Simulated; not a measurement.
# ZrGe2P4 monolayer in a perpendicular field, part 2 of 4

Aim: how the ZrGe2P4 monolayer screens a field along its normal, and what the field does to its bands. A positive field points along +c.

Plane-wave DFT, PBE-D3(BJ), built-in PAW (the session's first sound run).

So far. Step 2 (Relaxation): The lattice constant a goes from 3.580 to 3.681 Å.

## 3. Atoms held, field 0

A sawtooth potential applies the field, turning back in the middle of the vacuum. With the dipole correction the typed value is the field outside the slab. The induced dipole is small, so the SCF threshold is tight.

The cell differs from the one that the last finished run ended in (c 49.243 → 27.721 Å).

input.yaml

```yaml
crystal:
  lattice:
    - [3.6810624857, 0.0, 0.0]
    - [-1.8405312428, 3.1878936255, 0.0]
    - [0.0, 0.0, 27.7207100985]
  atoms:
    - { symbol: P, position: [0.0, 0.0, 0.3246670077] }
    - { symbol: Ge, position: [0.3333333333, 0.6666666667, 0.3622398974] }
    - { symbol: P, position: [0.3333333333, 0.6666666667, 0.4458017122] }
    - { symbol: Zr, position: [0.0, 0.0, 0.5] }
    - { symbol: P, position: [0.3333333333, 0.6666666667, 0.5541982878] }
    - { symbol: Ge, position: [0.3333333333, 0.6666666667, 0.6377601026] }
    - { symbol: P, position: [0.0, 0.0, 0.6753329923] }
kpoints:
  mp_grid: { grid: [18, 18, 1] }
  band_path:
    path: [[0, 0, 0], [0.5, 0, 0], [0.33333333, 0.33333333, 0], [0, 0, 0]]
    npoints: 16
hamiltonian:
  xc: pbe
  dispersion: d3bj
scf:
  occupations: { method: fermi_dirac, width: 0.05 }
  convergence: { dr2_threshold: 1.0e-10 }
efield:
  axis: 3
  dipole_correction: true
  ramp_position: 0.97
  ramp_width: 0.06
  amplitude: 0
output:
  dos: { projected: true, e_range: [-6, 5] }
  bader: true
  write_potential: true
  write_density: true
  volumetric_format: npy
  elf: true
```

Run with:

```
$ dft run input.yaml --threads 4 --pin off --max-ram 6144MiB --backend cpu --events-out ev --progress --plain --runs-dir out
```

Numbers of over 12 decimals in the logs are rounded to 6 here.

The program printed:

```text
[...]
Crystal: 7 atoms, lattice volume = 325.298 Å³
Basis set: ecut = 420 eV, 6369 PW (Γ)
Bands: 37, of which v1, the nominal top of the filled ones, is band 30 counted from 1 (29 counted from 0)
Symmetry: 6 space group operations
k-points: 37 of 324 (time reversal used)
[...]
SCF iter   1: F=—  HF=-15800.642245 eV  |F-HF|=—  |Δ(HF+E_count)|=         —  Δρ=3.27e-3  dr2=4.07e-2  ethr=1.77e-3  p=-0.000 e·Å  D=-9.97e-15 V/Å  ΔV_dip=0.00 eV  dr2_dipole=4.32e-8  V_vac-E_F(+/−)=5.52/5.52 eV  ⟨swp⟩=9.4  Hψ=7115  notcnv=0  defer=6
efield: sawtooth ramp at fractional position 0.9700 (set: `efield.ramp_position`, or a place that a band, a saddle search or an elastic batch's reference lends), width 0.0600; the density the first Hamiltonian is built on has a dipole p = -0.000 e·Å; the dipole correction subtracts the counter field D = -9.97e-15 V/Å, which shifts the + side's vacuum level by +0.00 eV against the − side's; the planar-averaged density in the ramp window peaks in size at 5.1e-6 e/Å³
[...]
SCF iter   2: F=—  HF=-15800.659155 eV  |F-HF|=—  |Δ(HF+E_count)|=   1.69e-2  Δρ=2.14e-3  dr2=7.96e-2  ethr=6.79e-5  p=-0.000 e·Å  D=-3.82e-5 V/Å  ΔV_dip=0.00 eV  dr2_dipole=3.14e-7  V_vac-E_F(+/−)=5.59/5.58 eV  ⟨swp⟩=3.1  Hψ=3125  notcnv=0  defer=46
[...]
SCF iter  12: F=-15800.644000 eV  HF=-15800.644000 eV  |F-HF|=1.04e-10  |Δ(HF+E_count)|=  1.82e-11  Δρ=6.26e-8  dr2=3.25e-11  ethr=1.00e-12  p=-0.000 e·Å  D=-2.91e-7 V/Å  ΔV_dip=0.00 eV  dr2_dipole=7.55e-12  V_vac-E_F(+/−)=5.57/5.57 eV  ⟨swp⟩=10.0  Hψ=4285  notcnv=0
SCF 1 converged in 12 iterations: F = -15800.644000 eV  dr2 = 3.25e-11
[...]
NSCF: frozen V_eff on 49 k-points
efield: sawtooth ramp at fractional position 0.9700 (kept from the solve that this one continues, or follows in the run), width 0.0600; the density the first Hamiltonian is built on has a dipole p = -0.000 e·Å; the dipole correction subtracts the counter field D = -2.91e-7 V/Å, which shifts the + side's vacuum level by +0.00 eV against the − side's; the planar-averaged density in the ramp window peaks in size at 1.4e-6 e/Å³
WARN: The output density's exchange-correlation potential varies sharply where the density is thin. Do not read a vacuum level from v_tot or v_xc, or from such a field of the output density. On a cell that repeats whose density bears no net charge and no dipole along the vacuum's axis use v_es (v_loc + v_h of the components); under efield.dipole_correction with no amplitude use v_es + v_field, which holds any externa [...]
SCF converged after 12 iterations
Free energy (F): -15800.644000 eV
[...]
Internal energy: -15800.638504 eV  (E = F + TS)
E sigma→0 (E₀):  -15800.641252 eV
Entropy (-TS):   -0.005496 eV (-0.785 meV/atom)
Fermi energy:    0.493531 eV
Dipole field:    D = 0.000003 V/Å  (p = 0.000005 e·Å, saw-weighted, corrected)
Work function:   Φ+ = 5.5690 eV   Φ− = 5.5690 eV
Levels:          The Fermi level and band energies are counted from a zero that moves with the ramp; work functions are not
[...]
--- Band table (eV; the first three rows and the last of 37) ---
  k-point 0: bands = [... 26 lower, -0.2454, -0.0371, 0.4511, 0.4511, 1.3262, 2.3055, 2.6674, 3.5992, ... 3 higher]
  k-point 1: bands = [... 26 lower, -0.3081, -0.0782, 0.3940, 0.3941, 1.4194, 2.6076, 2.8540, 3.5624, ... 3 higher]
  k-point 2: bands = [... 26 lower, -0.4379, -0.1894, 0.2403, 0.2472, 1.4603, 2.9371, 3.0011, 3.7213, ... 3 higher]
  k-point 36: bands = [... 26 lower, -1.8063, -1.5903, -0.6443, 0.1164, 1.9297, 2.3624, 3.0130, 3.1944, ... 3 higher]
--- Bader charges: 7 sites ---
  site symbol  charge [e]  shift [e]
     0      P     -0.4745     0.0027
     1     Ge      0.6749     0.0036
     2      P     -1.0651     0.0016
     3     Zr      1.7295     0.0012
     4      P     -1.0652     0.0016
     5     Ge      0.6749     0.0036
     6      P     -0.4745     0.0027
  estimated error of the sums over rays = 6.9e-4 e
```

It took 43 s on 4 threads of Arm Neoverse V1, shared host; peak memory 0.91 GiB.

This step gave:

```
energy at zero smearing            : -15800.6413 eV
dipole along the normal            : 4.69e-6 e·Å
gap along the path                 : 0.05118 eV
smallest direct gap along the path : 0.1203 eV
ionisation energy, upper face      : 5.611 eV
electron affinity, upper face      : 5.560 eV
gap, the smaller of path and mesh  : 0.05118 eV
```

Running mean over a fixed 2.7 Å (it still follows the layers) of the planar mean; the ramp of the sawtooth is left out. Electron's electrostatic potential energy less the Fermi level against z:

```
z (Å)  electron's electrostatic potential energy less the Fermi level (eV)
  3.5                                                                 5.57
  4.0                                                                 5.57
  4.5                                                                 5.57
  5.0                                                                 5.57
  5.5                                                                 5.56
  6.0                                                                 5.52
  6.5                                                                 5.37
  7.0                                                                 4.73
  7.5                                                                 2.79
  8.0                                                              -0.0345
  8.5                                                                -2.70
  9.0                                                                -4.92
  9.5                                                                -6.09
 10.0                                                                -5.53
 10.5                                                                -3.94
 11.0                                                                -3.18
 11.5                                                                -2.98
 12.0                                                                -3.16
 12.5                                                                -5.34
 13.0                                                                -7.82
 13.5                                                                -8.38
 14.0                                                                -8.32
 14.5                                                                -8.28
 15.0                                                                -6.58
 15.5                                                                -3.90
 16.0                                                                -2.89
 16.5                                                                -3.10
 17.0                                                                -3.47
 17.5                                                                -4.82
 18.0                                                                -6.06
 18.5                                                                -5.62
 19.0                                                                -3.75
 19.5                                                                -1.27
 20.0                                                                 1.58
 20.5                                                                 4.07
 21.0                                                                 5.19
 21.5                                                                 5.48
 22.0                                                                 5.55
 22.5                                                                 5.56
 23.0                                                                 5.57
 23.5                                                                 5.57
 24.0                                                                 5.57
 24.5                                                                 5.57
```

The density of states has structure finer than the step of the table below, so its rows give means over 0.25 eV, whole bins alone (the curve runs from -6 to 1.99 eV). Peaks (eV: height): -4.260: 9.04, -3.600: 18.0, -2.970: 7.99, -1.620: 9.40, -0.980: 9.48, -0.870: 12.3, -0.680: 10.4.

Table of density of states by energy, zero at the Fermi level of the run, which the smearing sets inside the gap; means over each step:

energy (eV), density of states (states/eV a cell) and a bar:
```
    -5.75        0.4 
    -5.50        0.4 
    -5.25        0.5 
    -5.00        0.8 ##
    -4.75        0.5 
    -4.50        1.1 ###
    -4.25        5.7 #######################
    -4.00        2.1 #######
    -3.75        3.8 ###############
    -3.50        5.1 ####################
    -3.25        3.2 ############
    -3.00        5.2 #####################
    -2.75        4.1 ################
    -2.50        4.5 ##################
    -2.25        3.6 ##############
    -2.00        4.7 ##################
    -1.75        6.6 ###########################
    -1.50        6.0 ########################
    -1.25        3.1 ############
    -1.00        7.1 #############################
    -0.75        7.3 ##############################
    -0.50        4.0 ################
    -0.25        1.8 ######
     0.00        0.4 
     0.25        1.2 ####
     0.50        2.8 ##########
     0.75        2.1 #######
     1.00        1.4 ####
     1.25        0.4 
     1.50        0.4 
     1.75        2.5 #########
```

Projected DOS per atom over height of the atomic layer and energy from the Fermi level. Layers: P Ge P Zr P Ge P from below.

Values in states/eV, 22 rows by 7 columns, each cell a mean:
```
0.48 0.46 0.16 0.40 0.16 0.46 0.48
0.07 0.06 0.02 0.11 0.02 0.06 0.07
0.07 0.04 0.04 0.59 0.04 0.04 0.07
0.13 0.11 0.09 1.63 0.09 0.11 0.13
0.08 0.08 0.10 1.15 0.10 0.08 0.08
0.04 0.02 0.12 0.27 0.12 0.02 0.04
0.24 0.03 0.83 0.48 0.83 0.03 0.24
0.86 0.11 1.78 1.26 1.78 0.11 0.86
1.08 0.22 1.04 0.99 1.04 0.22 1.08
1.09 0.35 0.79 0.79 0.79 0.35 1.09
1.30 0.43 0.92 0.71 0.92 0.43 1.30
0.61 0.38 0.67 0.50 0.67 0.38 0.61
0.79 0.59 0.57 0.64 0.57 0.59 0.79
0.71 0.57 0.77 0.73 0.77 0.57 0.71
0.46 0.37 0.59 0.45 0.59 0.37 0.46
0.60 0.58 0.75 0.55 0.75 0.58 0.60
0.36 0.41 0.35 0.22 0.35 0.41 0.36
0.56 0.66 0.58 0.36 0.58 0.66 0.56
0.11 0.10 0.06 0.01 0.06 0.10 0.11
0.12 0.10 0.08 0.02 0.08 0.10 0.12
0.08 0.08 0.04 0.02 0.04 0.08 0.08
0.08 0.08 0.03 0.02 0.03 0.08 0.08
```
Columns: height of the atomic layer (Å) from 9 to 18.7 (not evenly spaced); rows upwards: energy from the Fermi level (eV) from -5.96 to 1.96.

The electronic bands at the labelled points (eV, zero at the Fermi level of the run, which the smearing sets inside the gap):

```
  point  band 27  band 28  band 29  band 30  band 31  band 32  band 33  band 34
      Γ    -0.74    -0.53    -0.04    -0.04     0.83     1.81     2.17     3.11
halfway    -1.26    -0.80    -0.78    -0.73     0.56     2.00     2.05     3.05
      M    -1.45    -1.33    -1.24    -0.11     0.01     1.56     1.58     2.72
halfway    -1.77    -1.49    -1.02    -0.64     0.71     2.09     2.83     3.21
      K    -2.30    -2.08    -1.14    -0.38     1.44     1.87     2.52     2.70
halfway    -1.61    -0.91    -0.81    -0.71     0.60     2.57     3.05     3.25
      Γ    -0.74    -0.53    -0.04    -0.04     0.83     1.81     2.17     3.11
```

ELF in the ca plane at fractional y = 0.667, with atoms of Ge and P within 0.2 Å of it. It is the smooth field of the valence electrons, not physical close to the nuclei.

Values, 6 rows by 16 columns, each cell a mean:
```
0.00 0.00 0.00 0.00 0.01 0.15 0.60 0.66 0.51 0.13 0.18 0.25 0.18 0.21 0.24 0.09
0.00 0.00 0.00 0.00 0.00 0.11 0.52 0.64 0.55 0.19 0.32 0.41 0.14 0.33 0.39 0.16
0.00 0.00 0.00 0.00 0.00 0.02 0.15 0.41 0.41 0.40 0.69 0.79 0.28 0.73 0.72 0.45
0.00 0.00 0.00 0.00 0.00 0.00 0.02 0.22 0.12 0.39 0.55 0.36 0.39 0.47 0.40 0.54
0.00 0.00 0.00 0.00 0.00 0.00 0.04 0.26 0.18 0.41 0.62 0.53 0.38 0.59 0.51 0.54
0.00 0.00 0.00 0.00 0.00 0.04 0.26 0.51 0.51 0.36 0.63 0.75 0.21 0.66 0.70 0.37
```
Columns run along c (16.0 Å, from fractional 0.05 to 0.63 of the cell), rows up along a (3.7 Å). Atoms in or near the plane, at fractional coordinates: Ge at (0.36, 0.33), P at (0.45, 0.33), P at (0.55, 0.33).

Electrostatic potential energy in the ca plane at fractional y = 0.667, with atoms of Ge and P within 0.2 Å of it. With pseudopotentials it is smooth inside the atoms' cores, unlike the true potential.

Values in eV, 6 rows by 16 columns, each cell a mean:
```
  6   6   6   1  -1   3   4   3  -5  -5   3   4   3  -1   1   6
  6   6   6   2  -1   2   4   2  -4  -4   2   4   2  -1   2   6
  6   6   6   3  -8 -14  -2 -16  -2  -2 -16  -2 -14  -8   3   6
  6   6   6   3 -23 -35 -14 -50 -10 -10 -50 -14 -35 -23   3   6
  6   6   6   3 -20 -31 -11 -44  -7  -7 -44 -11 -31 -20   3   6
  6   6   6   3  -4  -6   1  -5  -2  -2  -5   1  -6  -4   3   6
```
Columns run along c (16.0 Å, from fractional 0.18 to 0.76 of the cell; values clipped at the 3rd and 97th percentile), rows up along a (3.7 Å). Atoms in or near the plane, at fractional coordinates: Ge at (0.36, 0.33), P at (0.45, 0.33), P at (0.55, 0.33), Ge at (0.64, 0.33).

Valence density in the ca plane at fractional y = 0.667, with atoms of Ge and P within 0.2 Å of it. It is the smooth field of the valence electrons, not physical close to the nuclei.

Ten steps, logarithmic in the rise over the least value, from '0' (0 e/Å³) to '9' (31 e/Å³), each cell a mean:
```
00000000000000000000111100000000111111000000
00000000000000000001111100000000011110000000
00000000000000000000111100000001111111100000
00000000000000000000111111001111111111111001
00000000000000000000012332111222211112221112
00000000000000000000014785222212211122112223
00000000000000000000014996222101211122012224
00000000000000000000013774222212211122222223
00000000000000000000012222111222211112221111
00000000000000000000111111000111111111111000
```
Columns run along c (16.0 Å, from fractional 0.05 to 0.63 of the cell), rows up along a (3.7 Å). Atoms in or near the plane, at fractional coordinates: Ge at (0.36, 0.33), P at (0.45, 0.33), P at (0.55, 0.33).

The gap is 0.05 eV, with the valence edge 5.61 eV and the conduction edge 5.56 eV under the upper vacuum level.

## 4. Single point, field 0.1 V/Å

Edit input.yaml of step 3 so:

```diff
@@ -29,6 +29,4 @@
   ramp_width: 0.06
-  amplitude: 0
+  amplitude: 0.1
 output:
-  dos: { projected: true, e_range: [-6, 5] }
-  bader: true
   write_potential: true
@@ -36,2 +34 @@
   volumetric_format: npy
-  elf: true
```

The program printed:

```text
[...]
Crystal: 7 atoms, lattice volume = 325.298 Å³
Basis set: ecut = 420 eV, 6369 PW (Γ)
Bands: 37, of which v1, the nominal top of the filled ones, is band 30 counted from 1 (29 counted from 0)
Symmetry: 6 space group operations
k-points: 37 of 324 (time reversal used)
[...]
k-point 0: bands = [... 26 lower, -0.2443, -0.0376, 0.4508, 0.4508, 1.3258, 2.3045, 2.6678, 3.5964, ... 3 higher]
  k-point 1: bands = [... 26 lower, -0.3072, -0.0786, 0.3937, 0.3938, 1.4190, 2.6060, 2.8549, 3.5586, ... 3 higher]
  k-point 2: bands = [... 26 lower, -0.4376, -0.1896, 0.2400, 0.2468, 1.4600, 2.9321, 3.0051, 3.7087, ... 3 higher]
  k-point 36: bands = [... 26 lower, -1.8067, -1.5909, -0.6448, 0.1165, 1.9293, 2.3618, 3.0126, 3.1935, ... 3 higher]
[key lines of the parts left out:]
SCF converged after 14 iterations
Free energy (F): -15800.647796 eV
Fermi energy:    0.493172 eV
Dipole field:    D = 0.042230 V/Å  (p = 0.075917 e·Å, saw-weighted, corrected)
```

It took 26 s on 4 threads; peak memory 0.9 GiB.

The dipole is 0.0759 e·Å, and the gap 0.051 eV.

## 5. Atoms held, field -0.1 V/Å

Edit input.yaml of step 4 so:

```diff
@@ -29,3 +29,3 @@
   ramp_width: 0.06
-  amplitude: 0.1
+  amplitude: -0.1
 output:
```

The program printed:

```text
[...]
Crystal: 7 atoms, lattice volume = 325.298 Å³
Basis set: ecut = 420 eV, 6369 PW (Γ)
Bands: 37, of which v1, the nominal top of the filled ones, is band 30 counted from 1 (29 counted from 0)
Symmetry: 6 space group operations
k-points: 37 of 324 (time reversal used)
[...]
k-point 0: bands = [... 26 lower, -0.2443, -0.0376, 0.4508, 0.4508, 1.3258, 2.3045, 2.6678, 3.5964, ... 3 higher]
  k-point 1: bands = [... 26 lower, -0.3072, -0.0786, 0.3937, 0.3938, 1.4190, 2.6060, 2.8549, 3.5586, ... 3 higher]
  k-point 2: bands = [... 26 lower, -0.4376, -0.1896, 0.2400, 0.2468, 1.4600, 2.9321, 3.0051, 3.7087, ... 3 higher]
  k-point 36: bands = [... 26 lower, -1.8067, -1.5909, -0.6448, 0.1165, 1.9293, 2.3618, 3.0126, 3.1935, ... 3 higher]
[key lines of the parts left out:]
SCF converged after 14 iterations
Free energy (F): -15800.647796 eV
Fermi energy:    0.493172 eV
Dipole field:    D = -0.042229 V/Å  (p = -0.075916 e·Å, saw-weighted, corrected)
```

Wall time 26 s (4 threads); peak memory 0.9 GiB; 1.7 min of CPU time.

The dipole is -0.0759 e·Å, and the gap 0.051 eV.

## 6. Atoms held, field 0.5 V/Å

Edit input.yaml of step 5 so:

```diff
@@ -29,3 +29,3 @@
   ramp_width: 0.06
-  amplitude: -0.1
+  amplitude: 0.5
 output:
```

The program printed:

```text
[...]
Crystal: 7 atoms, lattice volume = 325.298 Å³
Basis set: ecut = 420 eV, 6369 PW (Γ)
Bands: 37, of which v1, the nominal top of the filled ones, is band 30 counted from 1 (29 counted from 0)
Symmetry: 6 space group operations
k-points: 37 of 324 (time reversal used)
[...]
k-point 0: bands = [... 26 lower, -0.2235, -0.0502, 0.4435, 0.4435, 1.3149, 2.2802, 2.6754, 3.5509, ... 3 higher]
  k-point 1: bands = [... 26 lower, -0.2892, -0.0881, 0.3848, 0.3863, 1.4091, 2.5704, 2.8716, 3.5012, ... 3 higher]
  k-point 2: bands = [... 26 lower, -0.4309, -0.1968, 0.2326, 0.2368, 1.4512, 2.8626, 3.0505, 3.6277, ... 3 higher]
  k-point 36: bands = [... 26 lower, -1.8152, -1.6053, -0.6567, 0.1169, 1.9195, 2.3480, 3.0036, 3.1729, ... 3 higher]
[key lines of the parts left out:]
SCF converged after 14 iterations
Free energy (F): -15800.738929 eV
Fermi energy:    0.484327 eV
Dipole field:    D = 0.211307 V/Å  (p = 0.379869 e·Å, saw-weighted, corrected)
```

Elapsed: 27 s, on 4 threads; peak memory 0.89 GiB; 1.8 min of CPU time.

The dipole is 0.380 e·Å, and the gap 0.049 eV.

## 7. Atoms held, field -0.3 V/Å

Edit input.yaml of step 6 so:

```diff
@@ -29,4 +29,6 @@
   ramp_width: 0.06
-  amplitude: 0.5
+  amplitude: -0.3
 output:
+  dos: { projected: true, e_range: [-6, 5] }
+  bader: true
   write_potential: true
@@ -34 +36,2 @@
   volumetric_format: npy
+  elf: true
```

The program printed:

```text
[...]
Crystal: 7 atoms, lattice volume = 325.298 Å³
Basis set: ecut = 420 eV, 6369 PW (Γ)
Bands: 37, of which v1, the nominal top of the filled ones, is band 30 counted from 1 (29 counted from 0)
Symmetry: 6 space group operations
k-points: 37 of 324 (time reversal used)
[...]
k-point 36: bands = [... 26 lower, -1.8095, -1.5957, -0.6487, 0.1167, 1.9261, 2.3572, 3.0097, 3.1866, ... 3 higher]
--- Bader charges: 7 sites ---
  site symbol  charge [e]  shift [e]
     0      P     -0.4538     0.0027
     1     Ge      0.6732     0.0036
     2      P     -1.0674     0.0016
     3     Zr      1.7294     0.0012
     4      P     -1.0627     0.0016
     5     Ge      0.6765     0.0036
     6      P     -0.4953     0.0026
  estimated error of the sums over rays = 7.5e-4 e
[key lines of the parts left out:]
SCF converged after 14 iterations
Free energy (F): -15800.678166 eV
Fermi energy:    0.490258 eV
Dipole field:    D = -0.126721 V/Å  (p = -0.227807 e·Å, saw-weighted, corrected)
```

Wall time 46 s (4 threads); peak memory 0.9 GiB.

The dipole is -0.228 e·Å, and the gap 0.050 eV.

(Continued in part 3 of 4.)

[Logs are printed without paths, hosts, clocks, repeated set-up lines and the standing remarks that a program may print on its own settings, such as how far it seeks lower states.]

[Hosts, paths, dates, database ids (printed as entryN), source tags and the programs' standing remarks are cut or masked in the printed files.]

[Maps of the electrostatic potential energy from the program leave out the sawtooth potential of an applied field or a dipole correction, so their vacuum need not be flat; planar profiles and work functions include it.]

[The density of states shown here was stored with 400 of the rows of the run's finer table, so its peaks can read low, often by over a quarter, or be missed, and its means over a window can be off by a tenth or more.]
